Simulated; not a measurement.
## 1T-PbClBr monolayer: gap against applied field, fitted and tested on a withheld row

System: 1T-PbClBr monolayer, 1 Br, 1 Pb and 1 Cl in the cell. Cell as run: a = 4.361, b = 4.361, c = 21.224 Å, angles 90.0, 90.0, 120.0°, 3 atoms. From the study “1T-PbClBr monolayer in a perpendicular field”.

Method: plane-wave DFT, PBE-D3(BJ), built-in PAW; response to a field along the normal, atoms held. The program's warnings: xc potential rough in thin density. Semilocal functionals give gaps that are too small, and excitons are not included. Spin-orbit coupling is left out, which matters for the bands of elements this heavy.

The smaller of the gaps on the path and on the k-mesh, counted as 0 under 0.03 eV.

Computed values, one withheld:

```tsv
applied field (V/Å)	gap (eV)
-0.2	2.9790
-0.1	2.9819
0	2.9842
0.1	2.9859
0.2	2.9870
0.35	?
```

Q: What gap should the row at applied field = 0.35 V/Å hold? Fit a suitable law to the other rows.

**Law.** A field shifts band edges to first order where they sit on different layers and to second order through mixing, so the gap is fitted as a parabola in the field. In symbols, E_g = c0 + c1 F + c2 F², with gap in eV.

**Fit.** Least squares on 5 rows gives c0 = 2.9842, c1 = 0.02 and c2 = -0.03.

```tsv
applied field (V/Å)	computed	fit	computed − fit
-0.2	2.9790	2.97900	0.00000
-0.1	2.9819	2.98190	0.00000
0	2.9842	2.98420	0.00000
0.1	2.9859	2.98590	0.00000
0.2	2.9870	2.98700	0.00000
```

The linear term is 0.02 eV per V/Å and the quadratic one -0.03 eV per (V/Å)².

**Prediction.** At applied field = 0.35 V/Å the law predicts 2.98753 eV. The computed value is 2.9876 eV, within one unit of its last digit of the prediction. The row lies beyond the fitted rows, so this is an extrapolation. The miss is of the size of the rounding of the printed values.

Wall times in the study that this comes from, which may hold more runs than are used here (PBE-D3(BJ), PbBrCl, 3 atoms, k-mesh 18×18×1, cutoff 420 eV), all on 2 threads of Arm Neoverse V1, shared host:

| run | runs | wall time |
| --- | --- | --- |
| SCF, bands and DOS | 2 | 30 to 32 s each |
| SCF and bands | 4 | 23 s each |

[Logs are printed without paths, hosts, clocks, repeated set-up lines and the standing remarks that a program may print on its own settings, such as how far it seeks lower states.]

[Hosts, paths, dates, database ids (printed as entryN), source tags and the programs' standing remarks are cut or masked in the printed files.]

[Maps of the electrostatic potential energy from the program leave out the sawtooth potential of an applied field or a dipole correction, so their vacuum need not be flat; planar profiles and work functions include it.]
